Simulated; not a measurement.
# Stack of 1T-ZrS2 under arsenene, shifted by two thirds of the diagonal in a perpendicular field, part 3 of 3

What dipole does a perpendicular field induce in the stack of 1T-ZrS2 under arsenene, shifted by two thirds of the diagonal, and does the gap follow? A positive field points along +c.

Plane-wave DFT, PBE-D3(BJ), built-in PAW (the session's first sound run).

So far, gap along the path (eV): step 3 (atoms held, field 0) 0.468; step 4 (field 0.1 V/Å) 0.404; step 5 (field -0.1 V/Å) 0.538; step 6 (field 0.5 V/Å) 0.211; step 7 (field -0.3 V/Å) 0.691.

## Step 8: Response, atoms held

This step: plane-wave DFT, PBE-D3(BJ), built-in PAW; response to a field along the normal, atoms held.

The dipoles give the slope, and the difference of two potentials shows where the field is screened.

This step gave:

| Quantity | Value |
| --- | --- |
| equivalent conductor thickness p/(ε₀AE) | 9.360 Å |
| distance between the outer atoms | 7.782 Å |

Dipole of the cell against applied field:

| applied field (V/Å) | dipole of the cell (e·Å) |
| --- | --- |
| -0.300 | -0.147 |
| -0.100 | -0.0307 |
| 0.000 | 0.0276 |
| 0.100 | 0.0862 |
| 0.500 | 0.325 |

Local field over the applied field, running mean. From the potentials at -0.1 and 0.1 V/Å; running mean over 2.5 Å. Table of local field over applied field by z:

| z (Å) | local field over applied field |
| --- | --- |
| 5 | 0.998 |
| 6 | 0.978 |
| 7 | 0.843 |
| 8 | 0.515 |
| 9 | 0.187 |
| 10 | 0.0525 |
| 11 | 0.0380 |
| 12 | 0.0955 |
| 13 | 0.209 |
| 14 | 0.225 |
| 15 | 0.0948 |
| 16 | 0.0218 |
| 17 | 0.148 |
| 18 | 0.477 |
| 19 | 0.807 |
| 20 | 0.961 |
| 21 | 0.994 |

The induced electron density oscillates, so the rows of the table below give means over windows of 1 Å about each position, cut where the curve ends. Its maxima inside the range that stand out by 2 % of the span (Å: e/Å³ per V/Å): 8.2: 0.00380, 10.6: 3.8e-4, 11.9: 1.5e-4, 14.3: 0.00163, 15.3: 8.1e-4. Its minima: 10.0: -6.5e-4, 11.5: -6.6e-5, 12.7: -0.00207, 15.0: 6.2e-4, 17.9: -0.00344.

Electrons, planar mean, per unit field. Induced electron density against z; means over each step:

z (Å), induced electron density (e/Å³ per V/Å) and a bar from the least value:
```
        5    0.00001 ###############
        6    0.00012 ###############
        7    0.00097 ###################
        8    0.00320 ##############################
        9    0.00105 ####################
       10   -0.00013 ##############
       11    0.00016 ###############
       12   -0.00043 ############
       13   -0.00135 ########
       14    0.00109 ####################
       15    0.00085 ###################
       16   -0.00002 ##############
       17   -0.00110 #########
       18   -0.00299 
       19   -0.00117 #########
       20   -0.00022 #############
       21   -0.00003 ##############
```

The smaller of the gaps on the path and on the k-mesh, counted as 0 under 0.03 eV. Gap against applied field:

| applied field (V/Å) | gap (eV) |
| --- | --- |
| -0.300 | 0.691 |
| -0.100 | 0.538 |
| 0.000 | 0.468 |
| 0.100 | 0.404 |
| 0.500 | 0.211 |

By hand: between -0.1 and 0.1 V/Å the dipole changes by 0.1169 e·Å, a slope of 0.5847 e·Å²/V. A perfect conductor of thickness t has p = ε₀AEt, so t = 180.95 × 0.5847 / 11.305 = 9.36 Å (e/ε₀ = 180.95 V·Å, A in Å²).

The induced dipole is that of a conductor 9.36 Å thick.

## Step 9: With spin-orbit coupling, k-mesh 12×12×1

This step: plane-wave DFT, PBE, fully relativistic PAW with spin-orbit coupling.

Heavy atoms split their bands by spin-orbit coupling, so this run uses fully relativistic files and two-component states.

input.yaml reads:

```yaml
crystal:
  lattice:
    - [3.6129434884, 0.0, 0.0]
    - [-1.8064717442, 3.1289008434, 0.0]
    - [0.0, 0.0, 25.7821576241]
  atoms:
    - { symbol: S, position: [0.6666666667, 0.3333333333, 0.3490786198] }
    - { symbol: Zr, position: [0.0, 0.0, 0.40632987] }
    - { symbol: S, position: [0.3333333333, 0.6666666667, 0.4635034798] }
    - { symbol: As, position: [0.3333333333, 0.6666666667, 0.5971521443] }
    - { symbol: As, position: [0.0, 0.0, 0.6509213802] }
kpoints:
  mp_grid: { grid: [12, 12, 1] }
  band_path:
    path: [[0, 0, 0], [0.5, 0, 0], [0.33333333, 0.33333333, 0], [0, 0, 0]]
    npoints: 16
hamiltonian:
  xc: pbe
  pseudopotentials: { kind: paw_fr }
magnetization:
  noncollinear: true
  spin_orbit: true
scf:
  occupations: { method: fermi_dirac, width: 0.05 }
  convergence: { dr2_threshold: 1.0e-09 }
efield:
  axis: 3
  dipole_correction: true
  ramp_position: 0.97
  ramp_width: 0.06
  amplitude: 0
output:
  write_potential: true
  write_density: true
  volumetric_format: npy
```

Command:

```console
$ dft run input.yaml --threads 4 --pin off --max-ram 6144MiB --backend cpu --events-out ev --progress --plain --runs-dir out
```

Numbers of over 12 decimals in the logs are rounded to 6 here.

The program printed:

```text
[...]
non-collinear run that drives no moment, with spin-orbit: no starting moment large enough to seed its density (crystal.atoms[].spin), no starting occupations that ask for one, no magnetisation constraint and no magnetic field, so the semilocal B_xc is pinned to zero
Crystal: 5 atoms, lattice volume = 291.455 Å³
Basis set: ecut = 420 eV, 5619 PW (Γ)
Bands: 66, of which v1, the nominal top of the filled ones, is band 54 counted from 1 (53 counted from 0)
Symmetry: 6 space group operations + 6 with time reversal
[...]
k-points: 19 of 144 (time reversal used)
Projection manifold: j_resolved (fully-relativistic pseudo-atomic orbitals)
[...]
SCF iter   1: F=—  HF=-15706.864807 eV  |F-HF|=—  |Δ(HF+E_count)|=         —  Δρ=2.57e-2  dr2=3.47e0  dr2_m=0.00e0 (ungated)  ethr=3.10e-3  |M|=0.00e0 ∫|m|=0.00e0 μB  |m|>n=0.0e0 m-floor=0.0e0 τ_xc=0.0e0  β_m=1.00  p=0.000 e·Å  D=1.42e-8 V/Å  ΔV_dip=-0.00 eV  dr2_dipole=2.54e-1  V_vac-E_F(+/−)=6.21/6.21 eV  ⟨swp⟩=7.0  Hψ=5805  notcnv=0  defer=5
[...]
spin=Noncollinear: LDOS preconditioning applied to the charge; magnetization (m_x, m_y, m_z) channels mix plain (no charge-response kernel on spin).
SCF iter   2: F=—  HF=-15706.560620 eV  |F-HF|=—  |Δ(HF+E_count)|=   3.04e-1  Δρ=2.11e-2  dr2=1.75e0  dr2_m=0.00e0 (ungated)  ethr=3.10e-3  |M|=0.00e0 ∫|m|=0.00e0 μB  |m|>n=0.0e0 m-floor=0.0e0 τ_xc=0.0e0  β_m=0.80  p=-0.053 e·Å  D=-3.27e-2 V/Å  ΔV_dip=0.84 eV  dr2_dipole=3.28e-2  V_vac-E_F(+/−)=5.56/4.72 eV  ⟨swp⟩=3.3  Hψ=2755  notcnv=0  defer=60
[...]
SCF iter  12: F=-15705.980814 eV  HF=-15705.980814 eV  |F-HF|=2.15e-10  |Δ(HF+E_count)|=  2.46e-10  Δρ=5.69e-7  dr2=9.04e-10  dr2_m=0.00e0 (ungated)  ethr=1.85e-12  |M|=0.00e0 ∫|m|=0.00e0 μB  |m|>n=0.0e0 m-floor=0.0e0 τ_xc=0.0e0  p=0.028 e·Å  D=1.74e-2 V/Å  ΔV_dip=-0.45 eV  dr2_dipole=1.53e-10  V_vac-E_F(+/−)=5.14/5.59 eV  ⟨swp⟩=11.4  Hψ=5542  notcnv=0
SCF 1 converged in 12 iterations: F = -15705.980814 eV  dr2 = 9.04e-10
[...]
SCF converged after 12 iterations
Magnetization: |M| = 0.0000 μB,  M = (+0.0000, +0.0000, +0.0000) μB
Absolute magnetization: 0.0000 μB (∫|m|)
  site 0: m = (+0.0000, +0.0000, +0.0000) μB, |m| = 0.0000 μB  (R = 1.05 Å)
  site 1: m = (+0.0000, +0.0000, +0.0000) μB, |m| = 0.0000 μB  (R = 1.05 Å)
  site 2: m = (+0.0000, +0.0000, +0.0000) μB, |m| = 0.0000 μB  (R = 1.05 Å)
  site 3: m = (+0.0000, +0.0000, +0.0000) μB, |m| = 0.0000 μB  (R = 1.03 Å)
  site 4: m = (+0.0000, +0.0000, +0.0000) μB, |m| = 0.0000 μB  (R = 1.03 Å)
Free energy (F): -15705.980814 eV
[...]
Internal energy: -15705.980152 eV  (E = F + TS)
E sigma→0 (E₀):  -15705.980483 eV
Entropy (-TS):   -0.000662 eV (-0.132 meV/atom)
Fermi energy:    -0.021893 eV
Dipole field:    D = 0.017413 V/Å  (p = 0.028047 e·Å, saw-weighted, corrected)
Work function:   Φ+ = 5.1446 eV   Φ− = 5.5936 eV
[...]
--- Band table (eV; the first three rows and the last of 19) ---
  k-point 0: bands = [... 50 lower, -0.3121, -0.3121, -0.1694, -0.1694, 0.8780, 0.8780, 0.8805, 0.8805, ... 8 higher]
  k-point 1: bands = [... 50 lower, -0.5589, -0.5232, -0.3678, -0.3654, 0.9398, 0.9421, 1.1339, 1.1342, ... 8 higher]
  k-point 2: bands = [... 50 lower, -0.9608, -0.9559, -0.3647, -0.3543, 0.8486, 0.8523, 1.6268, 1.6273, ... 8 higher]
  k-point 18: bands = [... 50 lower, -2.2388, -2.1718, -1.9908, -1.9321, 1.7032, 1.7071, 1.7395, 1.7426, ... 8 higher]
```

Elapsed: 83 s, on 4 threads of Arm Neoverse V2, shared host; peak memory 2.1 GiB.

Numbers from this step:

* energy at zero smearing: -15705.9805 eV
* dipole along the normal: 0.02805 e·Å
* gap along the path: 0.3517 eV
* smallest direct gap along the path: 1.047 eV
* step between the vacuum levels: -0.4489 eV
* ionisation energy, upper face: 5.292 eV
* electron affinity, upper face: 4.940 eV
* ionisation energy, lower face: 5.741 eV
* gap, the smaller of path and mesh: 0.3517 eV

The electronic bands at the labelled points (eV, zero at the Fermi level of the run, which the smearing sets inside the gap):

| point | band 51 | band 52 | band 53 | band 54 | band 55 | band 56 | band 57 | band 58 |
| --- | --- | --- | --- | --- | --- | --- | --- | --- |
| Γ | -0.29 | -0.29 | -0.15 | -0.15 | 0.90 | 0.90 | 0.90 | 0.90 |
| halfway | -1.41 | -1.40 | -0.45 | -0.45 | 0.64 | 0.64 | 1.52 | 1.52 |
| M | -1.72 | -1.72 | -1.57 | -1.57 | 0.20 | 0.20 | 1.77 | 1.77 |
| halfway | -2.24 | -2.21 | -1.62 | -1.60 | 0.97 | 0.97 | 2.41 | 2.41 |
| K | -2.22 | -2.15 | -1.97 | -1.91 | 1.73 | 1.73 | 1.76 | 1.76 |
| halfway | -1.51 | -1.50 | -0.47 | -0.47 | 1.28 | 1.29 | 1.52 | 1.52 |
| Γ | -0.29 | -0.29 | -0.15 | -0.15 | 0.90 | 0.90 | 0.90 | 0.90 |

The gap is 0.35 eV, with the valence edge 5.29 eV and the conduction edge 4.94 eV under the upper vacuum level.

## Step 10: With spin-orbit coupling, k-mesh 12×12×1, field 0.3 V/Å

The same in a field along the normal.

input.yaml: that of step 9 with these lines changed.

```diff
@@ -13,5 +13,3 @@
   mp_grid: { grid: [12, 12, 1] }
-  band_path:
-    path: [[0, 0, 0], [0.5, 0, 0], [0.33333333, 0.33333333, 0], [0, 0, 0]]
-    npoints: 16
+  band_path: { path: [[0, 0, 0], [0.12, 0, 0]], npoints: 24 }
 hamiltonian:
@@ -30,3 +28,3 @@
   ramp_width: 0.06
-  amplitude: 0
+  amplitude: 0.3
 output:
```

The program printed:

```text
[...]
Crystal: 5 atoms, lattice volume = 291.455 Å³
Basis set: ecut = 420 eV, 5619 PW (Γ)
Bands: 66, of which v1, the nominal top of the filled ones, is band 54 counted from 1 (53 counted from 0)
Symmetry: 6 space group operations + 6 with time reversal
[...]
k-points: 19 of 144 (time reversal used)
[...]
k-point 1: bands = [... 50 lower, -0.4459, -0.4179, -0.2582, -0.2570, 0.8964, 0.8994, 1.0908, 1.0910, ... 8 higher]
  k-point 2: bands = [... 50 lower, -0.8490, -0.8451, -0.2621, -0.2549, 0.8055, 0.8104, 1.5832, 1.5835, ... 8 higher]
  k-point 18: bands = [... 50 lower, -2.1190, -2.0487, -1.9100, -1.8491, 1.6637, 1.6644, 1.8539, 1.8539, ... 8 higher]
[key lines of the parts left out:]
SCF converged after 12 iterations
Magnetization: |M| = 0.0000 μB,  M = (+0.0000, +0.0000, +0.0000) μB
Free energy (F): -15706.015806 eV
Fermi energy:    0.008758 eV
Dipole field:    D = 0.127808 V/Å  (p = 0.205858 e·Å, saw-weighted, corrected)
```

It took 63 s on 4 threads; peak memory 2.1 GiB; 4.1 min of CPU time.

Numbers from this step:

| Quantity | Value |
| --- | --- |
| energy at zero smearing | -15706.0148 eV |
| dipole along the normal | 0.2059 e·Å |
| gap along the path | 0.8918 eV |
| smallest direct gap along the path | 0.8918 eV |
| gap, the smaller of path and mesh | 0.1936 eV |

The dipole is 0.206 e·Å, and the gap 0.194 eV.

## Step 11: Spin splitting near the zone centre

This step: plane-wave DFT, PBE, fully relativistic PAW with spin-orbit coupling; spin splitting near the zone centre.

Levels that meet at the zone centre are followed outwards; a split that grows in proportion to k gives the Rashba parameter as ΔE/2k.

Numbers from this step:

```
largest split over 2k that stays linear in k : 0.3038 eV Å
```

Groups of levels that meet at the zone centre and whose split, tested at two k, grows in proportion to k or stays under 1 meV; groups that fail this test are left out. Spin splitting, by row:

| level at the first point (eV from the Fermi level) | states | split at k = 0.030 1/A (eV) | split over 2k (eV Å) |
| --- | --- | --- | --- |
| -2.068 | 2 | 0.0012 | 0.01992 |
| -0.9243 | 2 | 2.00e-4 | 0 |
| -0.8393 | 2 | 0 | 0 |
| -0.4889 | 2 | 0.0183 | 0.3038 |
| 1.574 | 2 | 0.0053 | 0.08798 |
| 1.963 | 2 | 0.0087 | 0.1444 |

## Step 12: The same run with other settings

This step: plane-wave DFT, PBE-D3(BJ), built-in PAW.

A run with a changed input: it repeats the earlier run at 0.1 V/Å with efield.dipole_correction from true to false and efield.amplitude from 0.1 to 0.2.

input.yaml, the sections that differ from step 10:

```yaml
kpoints:
  mp_grid: { grid: [18, 18, 1] }
  band_path:
    path: [[0, 0, 0], [0.5, 0, 0], [0.33333333, 0.33333333, 0], [0, 0, 0]]
    npoints: 16
hamiltonian:
  xc: pbe
  dispersion: d3bj
scf:
  occupations: { method: fermi_dirac, width: 0.05 }
  convergence: { dr2_threshold: 1.0e-10 }
efield:
  axis: 3
  dipole_correction: false
  ramp_position: 0.97
  ramp_width: 0.06
  amplitude: 0.2
# crystal, output: as in step 10
# magnetization: removed
```

The program printed:

```text
[...]
Crystal: 5 atoms, lattice volume = 291.455 Å³
Basis set: ecut = 420 eV, 5619 PW (Γ)
Bands: 33, of which v1, the nominal top of the filled ones, is band 27 counted from 1 (26 counted from 0)
Symmetry: 6 space group operations
[...]
k-points: 37 of 324 (time reversal used)
[...]
SCF iter   1: F=—  HF=-15706.397427 eV  |F-HF|=—  |Δ(HF+E_count)|=         —  Δρ=6.21e-3  dr2=2.49e0  ethr=1.77e-3  p=0.062 e·Å  V_vac-E_F(+/−)=7.47/2.97 eV  ⟨swp⟩=6.9  Hψ=5422  notcnv=0
[...]
SCF iter  13: F=-15706.265503 eV  HF=-15706.265503 eV  |F-HF|=4.18e-11  |Δ(HF+E_count)|=  5.46e-11  Δρ=3.63e-8  dr2=1.64e-11  ethr=1.00e-12  p=0.230 e·Å  V_vac-E_F(+/−)=7.42/3.21 eV  ⟨swp⟩=8.9  Hψ=3379  notcnv=0
SCF 1 converged in 13 iterations: F = -15706.265503 eV  dr2 = 1.64e-11
[...]
SCF converged after 13 iterations
Free energy (F): -15706.265503 eV
[...]
Internal energy: -15706.263560 eV  (E = F + TS)
E sigma→0 (E₀):  -15706.264531 eV
Entropy (-TS):   -0.001943 eV (-0.389 meV/atom)
Fermi energy:    -0.008162 eV
Dipole field:    D = 0.142894 V/Å  (p = 0.230157 e·Å, saw-weighted)
Work function:   not extracted (applied field tilts the vacuum); planar V_es + V_field profile in the machine report
[...]
--- Band table (eV; the first three rows and the last of 37) ---
  k-point 0: bands = [... 23 lower, -0.8889, -0.3501, -0.1524, -0.1524, 0.8210, 0.8210, 1.5786, 1.9938, ... 2 higher]
  k-point 1: bands = [... 23 lower, -0.9907, -0.6112, -0.3258, -0.2475, 0.8637, 0.9434, 1.6827, 2.3187, ... 2 higher]
  k-point 2: bands = [... 23 lower, -1.4272, -1.2208, -0.4919, -0.2832, 0.8763, 1.2316, 1.8425, 2.5239, ... 2 higher]
  k-point 36: bands = [... 23 lower, -2.8140, -2.5824, -2.0550, -1.8599, 1.6492, 1.8773, 2.2678, 2.3122, ... 2 higher]
```

Wall time 15 s (4 threads); peak memory 0.79 GiB.

| quantity | this run | earlier run | difference |
| --- | --- | --- | --- |
| dipole along the normal (e·Å) | 0.2302 | 0.08621 | 0.14 |
| gap along the path (eV) | 0.2740 | 0.4036 | -0.13 |
| smallest direct gap along the path (eV) | 0.9219 | 1.037 | -0.11 |

The applied field differs, and the slope found earlier predicts a dipole of 0.145 e·Å; this run gives 0.230 e·Å, 0.085 e·Å more.

With the dipole correction off, the periodic images add a field of their own to the typed one.

Besides the dipole, what moves beyond 0.01 in its unit (for the dipole 0.5 % and 5e-5 e·Å): gap along the path (-0.13 eV) and smallest direct gap along the path (-0.115 eV).

These numbers are not those of the isolated slab.

## Step 13: Summary of results

```
gap without field                                       : 0.468 eV
ionisation energy, upper face                           : 5.42 eV
electron affinity, upper face                           : 4.95 eV
step between the vacuum levels                          : -0.441 eV
equivalent conductor thickness, atoms held              : 9.36 Å
largest split over 2k that stays linear in k at 0.3 V/Å : 0.304 eV Å
```

**Reading.** The induced dipole equals that of a perfect conductor 9.36 Å thick, while the outer atoms lie 7.78 Å apart; an out-of-plane ε follows only once a thickness t is chosen, by 1 − 1/ε = 9.36 Å / t. The two faces differ: the vacuum level above lies 0.44 eV lower than the one below. The gap goes from 0.47 eV to 0.21 eV at 0.5 V/Å. With the field reversed the gap is 0.69 eV at -0.3 V/Å. Semilocal functionals give gaps that are too small, and excitons are not included. The field series itself is without spin-orbit coupling.

[Logs are printed without paths, hosts, clocks, repeated set-up lines and the standing remarks that a program may print on its own settings, such as how far it seeks lower states.]

[Hosts, paths, dates, database ids (printed as entryN), source tags and the programs' standing remarks are cut or masked in the printed files.]

[Maps of the electrostatic potential energy from the program leave out the sawtooth potential of an applied field or a dipole correction, so their vacuum need not be flat; planar profiles and work functions include it.]
